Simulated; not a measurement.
# Ca on Nb(100): change of the work function, part 2 of 5

Wanted: Δφ(θ) for Ca/Nb(100), starting from the top site.

Plane-wave DFT, PBE, built-in PAW (the session's first sound run).

So far, work function, upper face (eV): step 2 (the clean slab) 3.60.

### 3. The covered slab, k-mesh 3×3×1, coverage 0.111 ML

System of this step: Ca/Nb(100). The cell holds 46 atoms: 45 Nb and 1 Ca. Its edges and angles: a = 9.900 Å, b = 9.900 Å, c = 28.007 Å, α = 90.0°, β = 90.0°, γ = 90.0°. Vacuum lies along c.

The clean slab as it ended is repeated in the plane and the adsorbate is set on one face; the cell's size fixes the coverage, and the k-mesh shrinks with it to keep the sampling density about even. Adsorbate and upper layers relax, since the dipole depends on the height.

input.yaml

```yaml
crystal:
  lattice:
    - [9.9, 0.0, 0.0]
    - [0.0, 9.9, 0.0]
    - [0.0, 0.0, 28.0071945888]
  atoms:
    - { symbol: Nb, position: [0.0, 0.0, 0.3213460017] }
    - { symbol: Nb, position: [0.1666666667, 0.1666666667, 0.3802594354] }
    - { symbol: Nb, position: [0.0, 0.0, 0.4391526031] }
    - { symbol: Nb, position: [0.1666666667, 0.1666666667, 0.4996711904] }
    - { symbol: Nb, position: [0.0, 0.0, 0.551186751] }
    - { symbol: Nb, position: [0.0, 0.3333333333, 0.3213460017] }
    - { symbol: Nb, position: [0.1666666667, 0.5, 0.3802594354] }
    - { symbol: Nb, position: [0.0, 0.3333333333, 0.4391526031] }
    - { symbol: Nb, position: [0.1666666667, 0.5, 0.4996711904] }
    - { symbol: Nb, position: [0.0, 0.3333333333, 0.551186751] }
    - { symbol: Nb, position: [0.0, 0.6666666667, 0.3213460017] }
    - { symbol: Nb, position: [0.1666666667, 0.8333333333, 0.3802594354] }
    - { symbol: Nb, position: [0.0, 0.6666666667, 0.4391526031] }
    - { symbol: Nb, position: [0.1666666667, 0.8333333333, 0.4996711904] }
    - { symbol: Nb, position: [0.0, 0.6666666667, 0.551186751] }
    - { symbol: Nb, position: [0.3333333333, 0.0, 0.3213460017] }
    - { symbol: Nb, position: [0.5, 0.1666666667, 0.3802594354] }
    - { symbol: Nb, position: [0.3333333333, 0.0, 0.4391526031] }
    - { symbol: Nb, position: [0.5, 0.1666666667, 0.4996711904] }
    - { symbol: Nb, position: [0.3333333333, 0.0, 0.551186751] }
    - { symbol: Nb, position: [0.3333333333, 0.3333333333, 0.3213460017] }
    - { symbol: Nb, position: [0.5, 0.5, 0.3802594354] }
    - { symbol: Nb, position: [0.3333333333, 0.3333333333, 0.4391526031] }
    - { symbol: Nb, position: [0.5, 0.5, 0.4996711904] }
    - { symbol: Nb, position: [0.3333333333, 0.3333333333, 0.551186751] }
    - { symbol: Nb, position: [0.3333333333, 0.6666666667, 0.3213460017] }
    - { symbol: Nb, position: [0.5, 0.8333333333, 0.3802594354] }
    - { symbol: Nb, position: [0.3333333333, 0.6666666667, 0.4391526031] }
    - { symbol: Nb, position: [0.5, 0.8333333333, 0.4996711904] }
    - { symbol: Nb, position: [0.3333333333, 0.6666666667, 0.551186751] }
    - { symbol: Nb, position: [0.6666666667, 0.0, 0.3213460017] }
    - { symbol: Nb, position: [0.8333333333, 0.1666666667, 0.3802594354] }
    - { symbol: Nb, position: [0.6666666667, 0.0, 0.4391526031] }
    - { symbol: Nb, position: [0.8333333333, 0.1666666667, 0.4996711904] }
    - { symbol: Nb, position: [0.6666666667, 0.0, 0.551186751] }
    - { symbol: Nb, position: [0.6666666667, 0.3333333333, 0.3213460017] }
    - { symbol: Nb, position: [0.8333333333, 0.5, 0.3802594354] }
    - { symbol: Nb, position: [0.6666666667, 0.3333333333, 0.4391526031] }
    - { symbol: Nb, position: [0.8333333333, 0.5, 0.4996711904] }
    - { symbol: Nb, position: [0.6666666667, 0.3333333333, 0.551186751] }
    - { symbol: Nb, position: [0.6666666667, 0.6666666667, 0.3213460017] }
    - { symbol: Nb, position: [0.8333333333, 0.8333333333, 0.3802594354] }
    - { symbol: Nb, position: [0.6666666667, 0.6666666667, 0.4391526031] }
    - { symbol: Nb, position: [0.8333333333, 0.8333333333, 0.4996711904] }
    - { symbol: Nb, position: [0.6666666667, 0.6666666667, 0.551186751] }
    - { symbol: Ca, position: [0.0, 0.0, 0.6786539983] }
kpoints:
  mp_grid: { grid: [3, 3, 1] }
hamiltonian:
  xc: pbe
scf:
  occupations: { method: fermi_dirac, width: 0.1 }
  convergence: { dr2_threshold: 1.0e-08 }
efield:
  axis: 3
  dipole_correction: true
  ramp_position: 0.97
  ramp_width: 0.06
relax:
  f_tol: 0.02
  max_steps: 60
  constraints:
    - { sites: [0, 1, 5, 6, 10, 11, 15, 16, 20, 21, 25, 26, 30, 31, 35, 36, 40, 41] }
output:
  bader: true
  write_potential: true
  write_density: true
  volumetric_format: npy
```

Launch:

```bash
$ dft run input.yaml --threads 4 --pin off --max-ram 12288MiB --backend cpu --events-out ev --progress --plain --runs-dir out
```

Numbers of over 12 decimals in the logs are rounded to 6 here.

The log of the run:

```text
[...]
Crystal: 46 atoms, lattice volume = 2744.985 Å³
Basis set: ecut = 420 eV, 53697 PW (Γ), exchange–correlation on 144×144×384 points (8 copies of the dense FFT grid, shifted against one another)
Bands: 357, of which v1, the nominal top of the filled ones, is band 298 counted from 1 (297 counted from 0)
Symmetry: 8 space group operations
[...]
k-points: 3 of 9
[...]
SCF iter   1: F=—  HF=-206640.486869 eV  |F-HF|=—  |Δ(HF+E_count)|=         —  Δρ=6.60e-3  dr2=1.64e1  ethr=1.77e-3  p=0.515 e·Å  D=3.40e-2 V/Å  ΔV_dip=-0.95 eV  dr2_dipole=8.86e-1  V_vac-E_F(+/−)=3.03/3.98 eV  ⟨swp⟩=13.3  Hψ=5900  notcnv=0
[...]
SCF iter  10: F=-206639.941595 eV  HF=-206639.941595 eV  |F-HF|=1.78e-9  |Δ(HF+E_count)|=   4.68e-8  Δρ=3.66e-7  dr2=9.01e-9  ethr=1.68e-12  p=0.462 e·Å  D=3.04e-2 V/Å  ΔV_dip=-0.85 eV  dr2_dipole=6.60e-11  V_vac-E_F(+/−)=2.88/3.73 eV  ⟨swp⟩=9.0  Hψ=7893  notcnv=0
SCF 1 converged in 10 iterations: F = -206639.941595 eV  dr2 = 9.01e-9
[...]
relax step   1: F+E_penalty+E_count = -206639.94159513 eV  Δ(F+E_penalty+E_count) = +0.000e0 eV  max|allowed force component| = 8.397e-1 eV/Å  Δτ_max = 0.0000 Å  (10 SCF iters, accepted)
[...]
SCF iter   9: F=-206640.087849 eV  HF=-206640.087849 eV  |F-HF|=9.75e-9  |Δ(HF+E_count)|=   4.96e-8  Δρ=3.41e-7  dr2=6.91e-9  ethr=1.68e-12  p=0.474 e·Å  D=3.13e-2 V/Å  ΔV_dip=-0.88 eV  dr2_dipole=6.03e-11  V_vac-E_F(+/−)=2.85/3.73 eV  ⟨swp⟩=11.0  Hψ=7775  notcnv=0
SCF 2 converged in 9 iterations: F = -206640.087849 eV  dr2 = 6.91e-9
[...]
relax step   2: F+E_penalty+E_count = -206640.08784864 eV  Δ(F+E_penalty+E_count) = -1.463e-1 eV  max|allowed force component| = 9.792e-1 eV/Å  Δτ_max = 0.1948 Å  (9 SCF iters, accepted)
SCF iter   1: F=—  HF=-206640.370989 eV  |F-HF|=—  |Δ(HF+E_count)|=         —  Δρ=2.28e-3  dr2=1.23e0  ethr=4.70e-4  p=0.474 e·Å  D=3.13e-2 V/Å  ΔV_dip=-0.88 eV  dr2_dipole=2.40e-1  V_vac-E_F(+/−)=2.86/3.74 eV  ⟨swp⟩=7.7  Hψ=3011  notcnv=0
[...]
SCF iter   9: F=-206640.323043 eV  HF=-206640.323043 eV  |F-HF|=7.13e-9  |Δ(HF+E_count)|=   4.49e-8  Δρ=2.79e-7  dr2=5.47e-9  ethr=1.68e-12  p=0.481 e·Å  D=3.17e-2 V/Å  ΔV_dip=-0.89 eV  dr2_dipole=3.91e-11  V_vac-E_F(+/−)=2.84/3.73 eV  ⟨swp⟩=10.3  Hψ=7196  notcnv=0
SCF 3 converged in 9 iterations: F = -206640.323043 eV  dr2 = 5.47e-9
[...]
relax step   3: F+E_penalty+E_count = -206640.32304300 eV  Δ(F+E_penalty+E_count) = -2.352e-1 eV  max|allowed force component| = 6.647e-1 eV/Å  Δτ_max = 0.1951 Å  (9 SCF iters, accepted)
[... from here on, the SCF cycles and remarks between the steps are left out ...]
relax step   4: F+E_penalty+E_count = -206640.45128642 eV  Δ(F+E_penalty+E_count) = -1.282e-1 eV  max|allowed force component| = 1.559e-1 eV/Å  Δτ_max = 0.1959 Å  (9 SCF iters, accepted)
relax step   5: F+E_penalty+E_count = -206640.49159908 eV  Δ(F+E_penalty+E_count) = -4.031e-2 eV  max|allowed force component| = 2.921e-1 eV/Å  Δτ_max = 0.1957 Å  (9 SCF iters, accepted)
relax step   6: F+E_penalty+E_count = -206640.51543161 eV  Δ(F+E_penalty+E_count) = -2.383e-2 eV  max|allowed force component| = 1.194e-1 eV/Å  Δτ_max = 0.0645 Å  (9 SCF iters, accepted)
relax step   7: F+E_penalty+E_count = -206640.54662827 eV  Δ(F+E_penalty+E_count) = -3.120e-2 eV  max|allowed force component| = 8.333e-2 eV/Å  Δτ_max = 0.1538 Å  (10 SCF iters, accepted)
relax step   8: F+E_penalty+E_count = -206640.54973364 eV  Δ(F+E_penalty+E_count) = -3.105e-3 eV  max|allowed force component| = 6.335e-2 eV/Å  Δτ_max = 0.0268 Å  (8 SCF iters, accepted)
relax step   9: F+E_penalty+E_count = -206640.55167108 eV  Δ(F+E_penalty+E_count) = -1.937e-3 eV  max|allowed force component| = 1.300e-1 eV/Å  Δτ_max = 0.0286 Å  (8 SCF iters, accepted)
relax step  10: F+E_penalty+E_count = -206640.55291014 eV  Δ(F+E_penalty+E_count) = -1.239e-3 eV  max|allowed force component| = 3.701e-2 eV/Å  Δτ_max = 0.0200 Å  (8 SCF iters, accepted)
SCF iter   1: F=—  HF=-206640.551156 eV  |F-HF|=—  |Δ(HF+E_count)|=         —  Δρ=3.50e-4  dr2=2.08e-2  ethr=7.15e-5  p=0.479 e·Å  D=3.16e-2 V/Å  ΔV_dip=-0.88 eV  dr2_dipole=4.29e-3  V_vac-E_F(+/−)=2.85/3.73 eV  ⟨swp⟩=2.0  Hψ=1489  notcnv=0
[...]
SCF iter   7: F=-206640.553384 eV  HF=-206640.553384 eV  |F-HF|=6.90e-9  |Δ(HF+E_count)|=   5.74e-8  Δρ=3.08e-7  dr2=5.79e-9  ethr=1.68e-12  p=0.480 e·Å  D=3.17e-2 V/Å  ΔV_dip=-0.89 eV  dr2_dipole=3.32e-10  V_vac-E_F(+/−)=2.84/3.73 eV  ⟨swp⟩=11.0  Hψ=7492  notcnv=0
SCF 11 converged in 7 iterations: F = -206640.553384 eV  dr2 = 5.79e-9
[...]
relax step  11: F+E_penalty+E_count = -206640.55338409 eV  Δ(F+E_penalty+E_count) = -4.740e-4 eV  max|allowed force component| = 6.537e-3 eV/Å  Δτ_max = 0.0092 Å  (7 SCF iters, accepted)
NSCF: frozen V_eff on 3 k-points
[...]
SCF converged after 7 iterations
Free energy (F): -206640.553384 eV
[...]
Internal energy: -206638.607625 eV  (E = F + TS)
E sigma→0 (E₀):  -206639.580504 eV
Entropy (-TS):   -1.945759 eV (-42.299 meV/atom)
Fermi energy:    3.212747 eV
Dipole field:    D = 0.031679 V/Å  (p = 0.480564 e·Å, saw-weighted, corrected)
Work function:   Φ+ = 2.8418 eV   Φ− = 3.7291 eV
[...]
--- Forces (eV/Å), atoms counted from 1 ---
  atom   1  Nb    -0.00000000     0.00000000     1.09646116
  atom   2  Nb     0.08115760     0.08115760    -1.32248297
  atom   3  Nb     0.00000000     0.00000000     0.00058479
  atom   4  Nb    -0.00182292    -0.00182292     0.00230771
  atom   5  Nb    -0.00000000     0.00000000    -0.00653687
  atom   6  Nb     0.00000000     0.00717651     1.19112974
  atom   7  Nb    -0.02005009     0.00000000    -1.11046393
  atom   8  Nb     0.00000000     0.00289912    -0.00067608
  atom   9  Nb    -0.00094600     0.00000000     0.00016259
  atom  10  Nb     0.00000000    -0.00146123    -0.00159568
  atom  11  Nb     0.00000000    -0.00717651     1.19112974
  atom  12  Nb     0.08115760    -0.08115760    -1.32248297
  atom  13  Nb     0.00000000    -0.00289912    -0.00067608
  atom  14  Nb    -0.00182292     0.00182292     0.00230771
  atom  15  Nb     0.00000000     0.00146123    -0.00159568
  atom  16  Nb     0.00717651     0.00000000     1.19112974
  atom  17  Nb     0.00000000    -0.02005009    -1.11046393
  atom  18  Nb     0.00289912     0.00000000    -0.00067608
  atom  19  Nb     0.00000000    -0.00094600     0.00016259
  atom  20  Nb    -0.00146123     0.00000000    -0.00159568
  atom  21  Nb    -0.03756069    -0.03756069     1.25030299
  atom  22  Nb     0.00000000     0.00000000    -1.13536867
  atom  23  Nb     0.00147905     0.00147905     0.00143015
  atom  24  Nb    -0.00000000     0.00000000    -0.00364050
  atom  25  Nb     0.00005230     0.00005230     0.00168038
  atom  26  Nb    -0.03756069     0.03756069     1.25030299
  atom  27  Nb     0.00000000     0.02005009    -1.11046393
  atom  28  Nb     0.00147905    -0.00147905     0.00143015
  atom  29  Nb     0.00000000     0.00094600     0.00016259
  atom  30  Nb     0.00005230    -0.00005230     0.00168038
  atom  31  Nb    -0.00717651     0.00000000     1.19112974
  atom  32  Nb    -0.08115760     0.08115760    -1.32248297
  atom  33  Nb    -0.00289912     0.00000000    -0.00067608
  atom  34  Nb     0.00182292    -0.00182292     0.00230771
  atom  35  Nb     0.00146123     0.00000000    -0.00159568
  atom  36  Nb     0.03756069    -0.03756069     1.25030299
  atom  37  Nb     0.02005009     0.00000000    -1.11046393
  atom  38  Nb    -0.00147905     0.00147905     0.00143015
  atom  39  Nb     0.00094600     0.00000000     0.00016259
  atom  40  Nb    -0.00005230     0.00005230     0.00168038
  atom  41  Nb     0.03756069     0.03756069     1.25030299
  atom  42  Nb    -0.08115760    -0.08115760    -1.32248297
  atom  43  Nb    -0.00147905    -0.00147905     0.00143015
  atom  44  Nb     0.00182292     0.00182292     0.00230771
  atom  45  Nb    -0.00005230    -0.00005230     0.00168038
  atom  46  Ca    -0.00000000     0.00000000     0.00128885
  max |Σ_I F_I| component: 3.17e-5 eV/Å
--- Band table (eV) ---
  k-point 0: bands = [... 294 lower, 3.0666, 3.0666, 3.0676, 3.3171, 3.3837, 3.3837, 3.4692, 3.4692, ... 55 higher]
  k-point 1: bands = [... 294 lower, 3.0758, 3.0791, 3.0964, 3.1105, 3.2212, 3.2614, 3.2691, 3.2875, ... 55 higher]
  k-point 2: bands = [... 294 lower, 3.1876, 3.1962, 3.2098, 3.2530, 3.3138, 3.3553, 3.3790, 3.3976, ... 55 higher]
--- Relaxed structure (11 steps of the walk, 11 accepted, 0 SCFs on fresh bases) ---
  F+E_penalty+E_count = -206640.55338409 eV   max|allowed force component| = 6.537e-3 eV/Å
  atoms:
    - { symbol: Nb, position: [0.0, 0.0, 0.3213460017] }
    - { symbol: Nb, position: [0.1666666667, 0.1666666667, 0.3802594354] }
    - { symbol: Nb, position: [0, 0.0, 0.436844] }
    - { symbol: Nb, position: [0.167446, 0.167446, 0.496356] }
    - { symbol: Nb, position: [0, 0.0, 0.554857] }
    - { symbol: Nb, position: [0.0, 0.3333333333, 0.3213460017] }
    - { symbol: Nb, position: [0.1666666667, 0.5, 0.3802594354] }
    - { symbol: Nb, position: [0, 0.335304, 0.439423] }
    - { symbol: Nb, position: [0.162736, 0.5, 0.502569] }
    - { symbol: Nb, position: [0, 0.298522, 0.555713] }
    - { symbol: Nb, position: [0.0, 0.6666666667, 0.3213460017] }
    - { symbol: Nb, position: [0.1666666667, 0.8333333333, 0.3802594354] }
    - { symbol: Nb, position: [0, 0.664696, 0.439423] }
    - { symbol: Nb, position: [0.167446, 0.832554, 0.496356] }
    - { symbol: Nb, position: [0, 0.701478, 0.555713] }
    - { symbol: Nb, position: [0.3333333333, 0.0, 0.3213460017] }
    - { symbol: Nb, position: [0.5, 0.1666666667, 0.3802594354] }
    - { symbol: Nb, position: [0.335304, 0, 0.439423] }
    - { symbol: Nb, position: [0.5, 0.162736, 0.502569] }
    - { symbol: Nb, position: [0.298522, 0.0, 0.555713] }
    - { symbol: Nb, position: [0.3333333333, 0.3333333333, 0.3213460017] }
    - { symbol: Nb, position: [0.5, 0.5, 0.3802594354] }
    - { symbol: Nb, position: [0.334634, 0.334634, 0.439460] }
    - { symbol: Nb, position: [0.5, 0.5, 0.501079] }
    - { symbol: Nb, position: [0.326090, 0.326090, 0.550516] }
    - { symbol: Nb, position: [0.3333333333, 0.6666666667, 0.3213460017] }
    - { symbol: Nb, position: [0.5, 0.8333333333, 0.3802594354] }
    - { symbol: Nb, position: [0.334634, 0.665366, 0.439460] }
    - { symbol: Nb, position: [0.5, 0.837264, 0.502569] }
    - { symbol: Nb, position: [0.326090, 0.673910, 0.550516] }
    - { symbol: Nb, position: [0.6666666667, 0.0, 0.3213460017] }
    - { symbol: Nb, position: [0.8333333333, 0.1666666667, 0.3802594354] }
    - { symbol: Nb, position: [0.664696, 0, 0.439423] }
    - { symbol: Nb, position: [0.832554, 0.167446, 0.496356] }
    - { symbol: Nb, position: [0.701478, 0, 0.555713] }
    - { symbol: Nb, position: [0.6666666667, 0.3333333333, 0.3213460017] }
    - { symbol: Nb, position: [0.8333333333, 0.5, 0.3802594354] }
    - { symbol: Nb, position: [0.665366, 0.334634, 0.439460] }
    - { symbol: Nb, position: [0.837264, 0.5, 0.502569] }
    - { symbol: Nb, position: [0.673910, 0.326090, 0.550516] }
    - { symbol: Nb, position: [0.6666666667, 0.6666666667, 0.3213460017] }
    - { symbol: Nb, position: [0.8333333333, 0.8333333333, 0.3802594354] }
    - { symbol: Nb, position: [0.665366, 0.665366, 0.439460] }
    - { symbol: Nb, position: [0.832554, 0.832554, 0.496356] }
    - { symbol: Nb, position: [0.673910, 0.673910, 0.550516] }
    - { symbol: Ca, position: [0, 0.0, 0.657591] }
--- Bader charges: 46 sites ---
  site symbol  charge [e]  shift [e]
     0     Nb     -0.0914     0.0000
     1     Nb      0.0450     0.0000
     2     Nb      0.0702     0.0000
     3     Nb      0.0063     0.0000
     4     Nb     -0.5647     0.0000
     5     Nb     -0.0901     0.0000
     6     Nb      0.0273     0.0000
     7     Nb      0.1093     0.0000
     8     Nb      0.0384     0.0000
     9     Nb     -0.1001     0.0000
    10     Nb     -0.0901     0.0000
    11     Nb      0.0449     0.0000
    12     Nb      0.1093     0.0000
    13     Nb      0.0063     0.0000
    14     Nb     -0.1001     0.0000
    15     Nb     -0.0901     0.0000
    16     Nb      0.0273     0.0000
    17     Nb      0.1093     0.0000
    18     Nb      0.0384     0.0000
    19     Nb     -0.1001     0.0000
    20     Nb     -0.0876     0.0000
    21     Nb      0.0318     0.0000
    22     Nb      0.1357     0.0000
    23     Nb      0.0170     0.0000
    24     Nb     -0.1416     0.0000
    25     Nb     -0.0876     0.0000
    26     Nb      0.0273     0.0000
    27     Nb      0.1357     0.0000
    28     Nb      0.0384     0.0000
    29     Nb     -0.1416     0.0000
    30     Nb     -0.0901     0.0000
    31     Nb      0.0450     0.0000
    32     Nb      0.1093     0.0000
    33     Nb      0.0063     0.0000
    34     Nb     -0.1001     0.0000
    35     Nb     -0.0876     0.0000
    36     Nb      0.0273     0.0000
    37     Nb      0.1357     0.0000
    38     Nb      0.0384     0.0000
    39     Nb     -0.1416     0.0000
    40     Nb     -0.0876     0.0000
    41     Nb      0.0449     0.0000
    42     Nb      0.1357     0.0000
    43     Nb      0.0063     0.0000
    44     Nb     -0.1416     0.0000
    45     Ca      0.7672     0.0000
  estimated error of the sums over rays = 8.2e-4 e
```

Wall time 29 min (4 threads of Arm Neoverse V1, shared host); peak memory 8.8 GiB.

Relaxation path:

```tsv
step	energy less that of the first step (eV)	largest force component (eV/Å)
1	0.0000	0.8397
2	-0.1463	0.9792
3	-0.3814	0.6647
4	-0.5097	0.1559
5	-0.5500	0.2921
6	-0.5738	0.1194
7	-0.6050	0.0833
8	-0.6081	0.0633
9	-0.6101	0.1300
10	-0.6113	0.0370
11	-0.6118	0.0065
```

The run keeps the 8 symmetry operations that it works with, so distortions that break them were not tested.

The atoms that moved most (Å):

```tsv
atom	dx	dy	dz	length
Ca46	0.000	0.000	-0.590	0.590
Nb10	0.000	-0.345	0.127	0.367
Nb20	-0.345	0.000	0.127	0.367
Nb15	0.000	0.345	0.127	0.367
Nb35	0.345	0.000	0.127	0.367
Nb25	-0.072	-0.072	-0.019	0.103
Nb30	-0.072	0.072	-0.019	0.103
Nb40	0.072	-0.072	-0.019	0.103
```

Numbers from this step:

| Quantity | Value |
| --- | --- |
| energy at zero smearing | -206639.5805 eV |
| work function, upper face | 2.842 eV |
| work function, lower face | 3.729 eV |
| dipole along the normal | 0.4806 e·Å |
| step between the vacuum levels | -0.8872 eV |

Running mean over 1.65 Å of the planar mean; the ramp of the sawtooth is left out. The electron's electrostatic potential energy less the Fermi level by z:

```tsv
z (Å)	electron's electrostatic potential energy less the Fermi level (eV)
4	3.73
5	3.72
6	3.62
7	2.86
8	-2.82
9	-10.6
10	-11.0
11	-11.0
12	-11.1
13	-10.6
14	-11.3
15	-12.3
16	-7.65
17	1.20
18	2.12
19	2.02
20	2.64
21	2.81
22	2.84
23	2.84
24	2.84
```

The relaxation took 11 steps and lowered the energy by 0.61 eV; the largest force on the free atoms ends at 0.0065 eV/Å.

The covered face has 2.84 eV, -0.75 eV against the clean one; the bare back face has moved by +0.00 eV, a measure of how thin the slab is.

(Continued in part 3 of 5.)

[Logs are printed without paths, hosts, clocks, repeated set-up lines and the standing remarks that a program may print on its own settings, such as how far it seeks lower states.]

[Hosts, paths, dates, database ids (printed as entryN), source tags and the programs' standing remarks are cut or masked in the printed files.]

[Maps of the electrostatic potential energy from the program leave out the sawtooth potential of an applied field or a dipole correction, so their vacuum need not be flat; planar profiles and work functions include it.]
